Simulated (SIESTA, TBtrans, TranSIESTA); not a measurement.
# Green-function transport: two Pb(100) faces with their outer planes 3.7 Å apart, part 3 of 3

How does two Pb(100) faces with their outer planes 3.7 Å apart carry current as the voltage rises? The current runs along the third cell vector; the first and last atoms are layers of the leads.

SIESTA 5.4.2, TranSIESTA 5.4.2 and TBtrans 5.4.2; PBE, numerical atomic orbitals (DZP), PseudoDojo norm-conserving files converted to PSML; Green functions with half-infinite leads (the session's first sound run).

So far, transmission at the Fermi level: step 4 (T(E) at 0 V) 0.834. Also open channels of the lead: step 4 1.50.

### Step 6. Transmission and current under bias, bias -0.3 V

This step: PBE, numerical atomic orbitals (DZP), PseudoDojo norm-conserving files converted to PSML; open system by non-equilibrium Green functions (TBtrans 5.4.2).

The transmission is formed anew from the Hamiltonian under bias, and the current is its integral weighted by the difference of the leads' Fermi functions.

Input file TBT.fdf:

```
TS.Voltage -0.3 eV
%block TBT.k
  14 0 0 0.0
  0 14 0 0.0
  0 0 1 0.0
%endblock TBT.k
%block TBT.Contour.line
  from -1.02 eV to 1.02 eV
  delta 0.04 eV
  method mid-rule
%endblock TBT.Contour.line
TBT.T.Bulk true
TBT.DOS.Gf true
TBT.T.Eig 0
TBT.Elecs.Eta 0.0001 eV
%include DEV.fdf
```

Run with:

```sh
> OMP_NUM_THREADS=1 mpirun -n 4 tbtrans TBT.fdf > main.tbt-0.3.out
```

What it wrote:

```text
[set-up: chosen lines alone; mixer, timer, moment and ruler lines and repeats of a warning are left out throughout]
                           *  WELCOME TO TBtrans  *
reinit: Reading from file TBT.fdf
reinit: System Label: DEV
tbt: Number of transport k-points = 100
tbt: Electronic temperature (reference)             =  300.0000 K
tbt: Voltage                                        =   -0.3000 Volts
tbt:           >> Electrodes <<
tbt: >> Left
tbt:   Chemical shift                               =   -0.150000 eV
tbt:   Electronic temperature                       =  300.000000 K
tbt:   Electrode self-energy imaginary Eta          =  0.1000E-03 eV
tbt: >> Right
tbt:   Chemical shift                               =    0.150000 eV
tbt:   Electronic temperature                       =  300.000000 K
tbt:   Electrode self-energy imaginary Eta          =  0.1000E-03 eV
ts:              >> TBtrans contour <<
 Left principal cell is perfect!
 Right principal cell is perfect!
Region (4): [A]-device
  [ 5 -- 8 ]
  [ 1 -- 4 ]
  [ 5 -- 7 ]
  [ 9 -- 12 ]
  [ 6 -- 8 ]
Region (3): [TRI] device region
tbt: [memory] sum of electrode and sparse: 5.107 MB
tbt: Estimated file size of DEV.TBT.nc: 4.267 MB
[...]
Currents (ensure entire Fermi function window):
Left -> Right, V [V] / I [A]: -.300000     V / -.911882E-05 A
Left -> Right, V [V] / P [W]: -.300000     V / -.140635E-05 W
```

Run time: 39 s. Hardware: 4 MPI ranks of Intel Xeon Platinum 8559C (Emerald Rapids), shared host; peak memory 0.2 GiB.

This step gave:

| Quantity | Value |
| --- | --- |
| transmission at the Fermi level | 0.8027 |
| current | -1.82e-5 A, both spins |

One spin; bias -0.3 V. The transmission by energy, zero at the mean Fermi level:

```csv
energy (eV),transmission
-1.000,0.549
-0.960,0.570
-0.880,0.576
-0.840,0.587
-0.800,0.591
-0.720,0.630
-0.680,0.631
-0.640,0.630
-0.560,0.621
-0.520,0.619
-0.440,0.651
-0.400,0.657
-0.360,0.661
-0.280,0.677
-0.240,0.695
-0.200,0.718
-0.120,0.740
-0.080,0.748
-0.040,0.758
0.000,0.803
0.040,0.814
0.080,0.820
0.120,0.822
0.200,0.820
0.240,0.805
0.280,0.798
0.360,0.829
0.400,0.810
0.440,0.812
0.520,0.807
0.560,0.822
0.640,0.816
0.680,0.821
0.720,0.835
0.800,0.857
0.840,0.858
0.880,0.870
0.960,0.875
1.000,0.891
```

The current is -18.2 μA for both spins, so I/V is 0.785 G0. TBtrans prints one spin, half of that. By hand: Landauer's sum over the window from -0.15 to 0.15 eV: T at five even points is 0.732, 0.749, 0.803, 0.819, 0.823, Simpson's rule gives a mean of 0.786, and I ≈ 77.48 µS × 0.786 × -0.3 V = -18.3 μA, with sharp Fermi edges.

### Step 7. Self-consistent junction under bias, bias -0.6 V

This step: PBE, numerical atomic orbitals (DZP), PseudoDojo norm-conserving files converted to PSML; open system by non-equilibrium Green functions (TranSIESTA 5.4.2).

The bias moves on to -0.6 V from the last converged density.

Input file DEV.fdf:

```
SystemLabel DEV
NumberOfAtoms 12
NumberOfSpecies 1
%block ChemicalSpeciesLabel
  1 82 Pb
%endblock ChemicalSpeciesLabel
LatticeConstant 1.0 Ang
%block LatticeVectors
  3.556747 0.000000 0.000000
  0.000000 3.556747 0.000000
  0.000000 0.000000 31.365000
%endblock LatticeVectors
AtomicCoordinatesFormat Ang
%block AtomicCoordinatesAndAtomicSpecies
  0.000000 0.000000 1.257500 1
  1.778374 1.778374 3.772500 1
  0.000000 0.000000 6.287500 1
  1.778374 1.778374 8.802500 1
  0.000000 0.000000 11.317500 1
  1.778374 1.778374 13.832500 1
  0.000000 0.000000 17.532500 1
  1.778374 1.778374 20.047500 1
  0.000000 0.000000 22.562500 1
  1.778374 1.778374 25.077500 1
  0.000000 0.000000 27.592500 1
  1.778374 1.778374 30.107500 1
%endblock AtomicCoordinatesAndAtomicSpecies
XC.Functional GGA
XC.Authors PBE
PAO.BasisSize DZP
PAO.EnergyShift 0.01 Ry
PAO.SplitNorm 0.15
Mesh.Cutoff 250 Ry
ElectronicTemperature 300 K
Spin non-polarized
MaxSCFIterations 120
SCF.MustConverge true
SCF.DM.Tolerance 0.002
SCF.H.Tolerance 0.03 eV
TS.SCF.DM.Tolerance 0.0001
TS.SCF.H.Tolerance 3.675e-04 Ry
SCF.Mixer.Method Pulay
SCF.Mixer.Weight 0.05
SCF.Mixer.History 4
WriteMullikenPop 1
%block kgrid.MonkhorstPack
  8 0 0 0.0
  0 8 0 0.0
  0 0 2 0.0
%endblock kgrid.MonkhorstPack
%block TS.Elecs
  Left
  Right
%endblock TS.Elecs
%block TS.Elec.Left
  HS ELEC.TSHS
  DM-init bulk
  chemical-potential Left
  semi-inf-direction -A3
  electrode-position 1
  bulk true
  Eta 0.0001 eV
  Out-of-core true
  tbt.Out-of-core false
%endblock TS.Elec.Left
%block TS.Elec.Right
  HS ELEC.TSHS
  DM-init bulk
  chemical-potential Right
  semi-inf-direction +A3
  electrode-position end -1
  bulk true
  Eta 0.0001 eV
  Out-of-core true
  tbt.Out-of-core false
%endblock TS.Elec.Right
%block TS.ChemPots
  Left
  Right
%endblock TS.ChemPots
%block TS.ChemPot.Left
  mu V/2
  contour.eq
    begin
      C-Left
      T-Left
    end
%endblock TS.ChemPot.Left
%block TS.Contour.C-Left
  part circle
  from -40.0 eV + V/2 to -10 kT + V/2
  points 25
  method g-legendre
%endblock TS.Contour.C-Left
%block TS.Contour.T-Left
  part tail
  from prev to inf
  points 10
  method g-fermi
%endblock TS.Contour.T-Left
%block TS.ChemPot.Right
  mu -V/2
  contour.eq
    begin
      C-Right
      T-Right
    end
%endblock TS.ChemPot.Right
%block TS.Contour.C-Right
  part circle
  from -40.0 eV - V/2 to -10 kT - V/2
  points 25
  method g-legendre
%endblock TS.Contour.C-Right
%block TS.Contour.T-Right
  part tail
  from prev to inf
  points 10
  method g-fermi
%endblock TS.Contour.T-Right
TS.Elecs.Neglect.Principal true
TS.Contours.Eq.Pole 2.5 eV
%block TS.Contours.nEq
  neq
%endblock TS.Contours.nEq
%block TS.Contour.nEq.neq
  part line
  from -|V|/2 - 5 kT to |V|/2 + 5 kT
  delta 0.02 eV
  method mid-rule
%endblock TS.Contour.nEq.neq
Diag.ParallelOverK true
SaveElectrostaticPotential true
DM.UseSaveDM true
SolutionMethod transiesta
TS.Voltage -0.6 eV
TS.SCF.dQ.Converge false
TS.Contours.nEq.Eta 0.005 eV
```

Run with:

```sh
> OMP_NUM_THREADS=1 mpirun -n 4 siesta DEV.fdf > main.scf-0.6.out
```

What it wrote:

```text
[...]
initatomlists: Number of atoms, orbitals, and projectors:     12   216   216
siesta: k-grid: Number of k-points = 77
ts: Voltage                                         =   -0.6000 Volts
Attempting to read DM, EDM from TSDE file... Succeeded...
InitMesh: MESH = 36 x 36 x 300 = 388800
[...]
iscf     Eharris(eV)        E_KS(eV)     FreeEng(eV)     dDmax    Ef(eV) dHmax(eV)
[...]
ts-scf:   53   -27327.053280   -27327.052668   -27327.052668  0.000148 -3.567631  0.005949
ts-q:    55.283    55.251     0.749    55.251     0.717  0.751E-04
[...]
ts-scf:   55   -27327.062716   -27327.060176   -27327.060176  0.000116 -3.567631  0.001142
ts-q:    55.283    55.251     0.749    55.251     0.717 -0.750E-04
ts-scf:   56   -27327.061540   -27327.060864   -27327.060864  0.000080 -3.567631  0.001027
[...]
SCF Convergence by DM+H criterion
max |DM_out - DM_in|         :     0.0000800822
max |H_out - H_in|      (eV) :     0.0010266297
     Q(TS) - Q(dev)          :    -0.0000750268
SCF cycle converged after 56 iterations
Total charge                  [Q]  :    167.99992
Excess charge                [dQ]  : -7.50268E-05
siesta:         Total =  -22972.437333
siesta:         Fermi =      -3.567631
Job completed
```

Wall time 4.9 min (4 MPI ranks); peak memory 0.89 GiB.

Electrostatic, planar mean. Potential energy less that at 0 V, bias -0.6 V against z:

z (Å), potential energy less that at 0 V, bias -0.6 V (eV) and a bar from the least value:
```
        0     -0.300 
        2     -0.302 
        4     -0.303 
        6     -0.304 
        8     -0.304 
       10     -0.307 
       12     -0.157 #######
       14     -0.184 ######
       16      0.009 ###############
       18      0.173 #######################
       20      0.184 ########################
       22      0.315 ##############################
       24      0.313 ##############################
       26      0.309 ##############################
       28      0.306 ##############################
       30      0.303 #############################
```

The open region is not held to a fixed charge; it ends 7.5e-5 electron under neutrality, which is small. Over a third of the bias falls in the electrode layers or within 2 Å of them; a longer scattering region was not tried.

### Step 8. Transmission and current under bias, bias -0.6 V

This step: PBE, numerical atomic orbitals (DZP), PseudoDojo norm-conserving files converted to PSML; open system by non-equilibrium Green functions (TBtrans 5.4.2).

Edit TBT.fdf of step 6 so:

```diff
@@ -1,2 +1,2 @@
-TS.Voltage -0.3 eV
+TS.Voltage -0.6 eV
 %block TBT.k
```

Run with:

```sh
> OMP_NUM_THREADS=1 mpirun -n 4 tbtrans TBT.fdf > main.tbt-0.6.out
```

What it wrote:

```text
[set-up: chosen lines alone; mixer, timer, moment and ruler lines and repeats of a warning are left out throughout]
                           *  WELCOME TO TBtrans  *
reinit: Reading from file TBT.fdf
reinit: System Label: DEV
tbt: Number of transport k-points = 100
tbt: Electronic temperature (reference)             =  300.0000 K
tbt: Voltage                                        =   -0.6000 Volts
tbt:           >> Electrodes <<
tbt: >> Left
tbt:   Chemical shift                               =   -0.300000 eV
[...]
tbt:   Chemical shift                               =    0.300000 eV
tbt:   Electronic temperature                       =  300.000000 K
tbt:   Electrode self-energy imaginary Eta          =  0.1000E-03 eV
ts:              >> TBtrans contour <<
 Left principal cell is perfect!
 Right principal cell is perfect!
Region (4): [A]-device
  [ 5 -- 8 ]
  [ 1 -- 4 ]
  [ 5 -- 7 ]
  [ 9 -- 12 ]
  [ 6 -- 8 ]
Region (3): [TRI] device region
tbt: [memory] sum of electrode and sparse: 5.107 MB
tbt: Estimated file size of DEV.TBT.nc: 4.267 MB
[...]
Currents (ensure entire Fermi function window):
Left -> Right, V [V] / I [A]: -.600000     V / -.169396E-04 A
Left -> Right, V [V] / P [W]: -.600000     V / -.528078E-05 W
```

Run time: 40 s. Hardware: 4 MPI ranks; peak memory 0.2 GiB.

One spin; bias -0.6 V. Table of transmission by energy, zero at the mean Fermi level:

```csv
energy (eV),transmission
-1.000,0.493
-0.920,0.539
-0.800,0.577
-0.720,0.572
-0.600,0.614
-0.520,0.608
-0.440,0.611
-0.320,0.645
-0.240,0.667
-0.160,0.672
-0.040,0.726
0.000,0.735
0.040,0.746
0.160,0.790
0.240,0.777
0.320,0.791
0.440,0.798
0.480,0.804
0.520,0.799
0.600,0.794
0.720,0.767
0.800,0.773
0.920,0.830
1.000,0.855
```

The current is -33.9 μA for both spins, so I/V is 0.729 G0. TBtrans prints one spin, half of that.

### Step 9. Self-consistent junction under bias, bias -0.9 V

This step: PBE, numerical atomic orbitals (DZP), PseudoDojo norm-conserving files converted to PSML; open system by non-equilibrium Green functions (TranSIESTA 5.4.2).

The bias moves on to -0.9 V from the last converged density.

Edit DEV.fdf of step 7 so:

```diff
@@ -135,3 +135,3 @@
 SolutionMethod transiesta
-TS.Voltage -0.6 eV
+TS.Voltage -0.9 eV
 TS.SCF.dQ.Converge false
```

Run with:

```sh
> OMP_NUM_THREADS=1 mpirun -n 4 siesta DEV.fdf > main.scf-0.9.out
```

What it wrote:

```text
[...]
initatomlists: Number of atoms, orbitals, and projectors:     12   216   216
siesta: k-grid: Number of k-points = 77
ts: Voltage                                         =   -0.9000 Volts
Attempting to read DM, EDM from TSDE file... Succeeded...
InitMesh: MESH = 36 x 36 x 300 = 388800
[...]
iscf     Eharris(eV)        E_KS(eV)     FreeEng(eV)     dDmax    Ef(eV) dHmax(eV)
[...]
ts-scf:   48   -27327.001378   -27326.999047   -27326.999047  0.000111 -3.567631  0.005342
ts-q:    55.296    55.251     0.750    55.251     0.703 -0.151E-04
[...]
ts-scf:   50   -27327.001695   -27326.998244   -27326.998244  0.000217 -3.567631  0.005576
ts-q:    55.296    55.251     0.750    55.251     0.703  0.723E-04
ts-scf:   51   -27326.999271   -27326.998748   -27326.998748  0.000045 -3.567631  0.004590
[...]
SCF Convergence by DM+H criterion
max |DM_out - DM_in|         :     0.0000447875
max |H_out - H_in|      (eV) :     0.0045898827
     Q(TS) - Q(dev)          :     0.0000723160
SCF cycle converged after 51 iterations
Total charge                  [Q]  :    168.00007
Excess charge                [dQ]  :  7.23160E-05
siesta:         Total =  -22972.375217
siesta:         Fermi =      -3.567631
Job completed
```

The job ended after 4.8 min (4 MPI ranks; peak memory 0.89 GiB).

Electrostatic, planar mean. Table of potential energy less that at 0 V, bias -0.9 V by z:

z (Å), potential energy less that at 0 V, bias -0.9 V (eV) and a bar from the least value:
```
        0     -0.450 #
        1     -0.452 
        2     -0.453 
        3     -0.454 
        4     -0.455 
        5     -0.456 
        6     -0.457 
        7     -0.457 
        8     -0.458 
        9     -0.466 
       10     -0.467 
       11     -0.347 ####
       12     -0.257 #######
       13     -0.285 ######
       14     -0.301 #####
       15     -0.227 ########
       16     -0.016 ##############
       17      0.204 #####################
       18      0.232 ######################
       19      0.189 #####################
       20      0.270 #######################
       21      0.393 ###########################
       22      0.471 ##############################
       23      0.476 ##############################
       24      0.471 ##############################
       25      0.468 ##############################
       26      0.465 ##############################
       27      0.462 ##############################
       28      0.460 ##############################
       29      0.458 #############################
       30      0.456 #############################
       31      0.454 #############################
```

The open region is not held to a fixed charge; it ends 7.2e-5 electron over neutrality, which is small. Over a third of the bias falls in the electrode layers or within 2 Å of them; a longer scattering region was not tried.

### Step 10. The series together

The series side by side:

```csv
bias (V),excess charge of the open region (e)
-0.9,7.23e-5
-0.6,-7.50e-5
-0.3,-2.50e-4
```

The runs together. Table of potential energy less that at 0 V by z:

```csv
z (Å),-0.9 (eV),-0.6 (eV),-0.3 (eV)
0,-0.450,-0.300,-0.150
1,-0.452,-0.301,-0.150
2,-0.453,-0.302,-0.150
3,-0.454,-0.302,-0.150
4,-0.455,-0.303,-0.150
5,-0.456,-0.303,-0.150
6,-0.457,-0.304,-0.150
7,-0.457,-0.304,-0.150
8,-0.458,-0.304,-0.150
9,-0.466,-0.311,-0.154
10,-0.467,-0.307,-0.150
11,-0.347,-0.219,-0.100
12,-0.257,-0.157,-0.0664
13,-0.285,-0.176,-0.0777
14,-0.301,-0.184,-0.0817
15,-0.227,-0.132,-0.0493
16,-0.0163,0.00913,0.0195
17,0.204,0.154,0.0844
18,0.232,0.173,0.0934
19,0.189,0.133,0.0706
20,0.270,0.184,0.0928
21,0.393,0.267,0.135
22,0.471,0.315,0.155
23,0.476,0.316,0.155
24,0.471,0.313,0.154
25,0.468,0.311,0.153
26,0.465,0.309,0.153
27,0.462,0.308,0.152
28,0.460,0.306,0.152
29,0.458,0.305,0.152
30,0.456,0.303,0.151
31,0.454,0.302,0.151
```

### Step 11. Transmission and current under bias, bias -0.9 V

This step: PBE, numerical atomic orbitals (DZP), PseudoDojo norm-conserving files converted to PSML; open system by non-equilibrium Green functions (TBtrans 5.4.2).

Edit TBT.fdf of step 8 so:

```diff
@@ -1,2 +1,2 @@
-TS.Voltage -0.6 eV
+TS.Voltage -0.9 eV
 %block TBT.k
```

Run with:

```sh
> OMP_NUM_THREADS=1 mpirun -n 4 tbtrans TBT.fdf > main.tbt-0.9.out
```

What it wrote:

```text
[set-up: chosen lines alone; mixer, timer, moment and ruler lines and repeats of a warning are left out throughout]
                           *  WELCOME TO TBtrans  *
reinit: Reading from file TBT.fdf
reinit: System Label: DEV
tbt: Number of transport k-points = 100
tbt: Electronic temperature (reference)             =  300.0000 K
tbt: Voltage                                        =   -0.9000 Volts
tbt:           >> Electrodes <<
tbt: >> Left
tbt:   Chemical shift                               =   -0.450000 eV
[...]
tbt:   Chemical shift                               =    0.450000 eV
tbt:   Electronic temperature                       =  300.000000 K
tbt:   Electrode self-energy imaginary Eta          =  0.1000E-03 eV
ts:              >> TBtrans contour <<
 Left principal cell is perfect!
 Right principal cell is perfect!
Region (4): [A]-device
  [ 5 -- 8 ]
  [ 1 -- 4 ]
  [ 5 -- 7 ]
  [ 9 -- 12 ]
  [ 6 -- 8 ]
Region (3): [TRI] device region
tbt: [memory] sum of electrode and sparse: 5.107 MB
tbt: Estimated file size of DEV.TBT.nc: 4.267 MB
[...]
Currents (ensure entire Fermi function window):
Left -> Right, V [V] / I [A]: -.900000     V / -.238850E-04 A
Left -> Right, V [V] / P [W]: -.900000     V / -.112419E-04 W
```

Elapsed: 39 s, on 4 MPI ranks; peak memory 0.2 GiB.

One spin; bias -0.9 V. Transmission against energy, zero at the mean Fermi level:

```csv
energy (eV),transmission
-1.000,0.521
-0.960,0.519
-0.880,0.489
-0.840,0.486
-0.800,0.498
-0.720,0.526
-0.680,0.529
-0.640,0.533
-0.560,0.552
-0.520,0.562
-0.440,0.625
-0.400,0.627
-0.360,0.623
-0.280,0.626
-0.240,0.632
-0.200,0.636
-0.120,0.659
-0.080,0.663
-0.040,0.657
0.000,0.661
0.040,0.673
0.080,0.678
0.120,0.701
0.200,0.723
0.240,0.740
0.280,0.760
0.360,0.774
0.400,0.765
0.440,0.773
0.520,0.772
0.560,0.759
0.640,0.764
0.680,0.768
0.720,0.767
0.800,0.762
0.840,0.753
0.880,0.770
0.960,0.794
1.000,0.806
```

The current is -47.8 μA for both spins, so I/V is 0.685 G0. TBtrans prints one spin, half of that.

### Step 12. The series together

The series side by side:

```csv
bias (V),"current (A, both spins)"
-0.9,-4.78e-5
-0.6,-3.39e-5
-0.3,-1.82e-5
```

The runs together. Transmission against energy, zero at the mean Fermi level:

```csv
energy (eV),-0.9,-0.6,-0.3
-1.000,0.521,0.493,0.549
-0.920,0.496,0.539,0.574
-0.880,0.489,0.555,0.576
-0.800,0.498,0.577,0.591
-0.720,0.526,0.572,0.630
-0.640,0.533,0.577,0.630
-0.600,0.528,0.614,0.625
-0.520,0.562,0.608,0.619
-0.440,0.625,0.611,0.651
-0.360,0.623,0.631,0.661
-0.320,0.617,0.645,0.667
-0.240,0.632,0.667,0.695
-0.160,0.650,0.672,0.729
-0.120,0.659,0.690,0.740
-0.040,0.657,0.726,0.758
0.000,0.661,0.735,0.803
0.040,0.673,0.746,0.814
0.120,0.701,0.762,0.822
0.160,0.733,0.790,0.823
0.240,0.740,0.777,0.805
0.320,0.774,0.791,0.830
0.360,0.774,0.785,0.829
0.440,0.773,0.798,0.812
0.520,0.772,0.799,0.807
0.600,0.755,0.794,0.815
0.640,0.764,0.789,0.816
0.720,0.767,0.767,0.835
0.800,0.762,0.773,0.857
0.880,0.770,0.825,0.870
0.920,0.788,0.830,0.879
1.000,0.806,0.855,0.891
```

### Step 13. The I-V curve

This step: PBE, numerical atomic orbitals (DZP), PseudoDojo norm-conserving files converted to PSML; open system by non-equilibrium Green functions (SIESTA post-processed).

The currents of all voltages are gathered, beside the estimate that a fixed zero-bias T(E) would give.

The current through one cell, both spins by bias:

```csv
bias (V),self-consistent (μA),from the zero-bias transmission (μA)
0.000,0,0
-0.300,-18.2,-19.0
-0.600,-33.9,-37.3
-0.900,-47.8,-55.1
```

### Step 14. Summary of results

```json
{
  "conductance, first run": "0.831 G₀",
  "current at -0.9 V, first run": "-47.8 μA"
}
```

The junction conducts 0.831 G0 at zero bias and carries -47.8 μA at -0.9 V. The junction passes 55 % of what the lead's channels allow. At -0.9 V the self-consistent current is 0.87 times what the zero-bias transmission gives. The geometry stands as built, unrelaxed. The transverse mesh and the energy step were not refined, so the conductance is not shown to be converged. TranSIESTA warns that the electrodes have fewer than the 20 k-points along the current that it recommends. Spin-orbit coupling is left out. Of the session's 14 records, 4 are not shown: repeated electrode runs and relaxations, cycles of the same form as earlier ones, some side tests of settings, or summaries that rest on unsound runs.

[Logs are printed without paths, hosts, clocks, repeated set-up lines and the standing remarks that a program may print on its own settings, such as how far it seeks lower states.]

[Hosts, paths, dates, database ids (printed as entryN), source tags and the programs' standing remarks are cut or masked in the printed files.]

[The hand estimate by Mott's formula is printed only where it lies within 25 % of the full integral.]
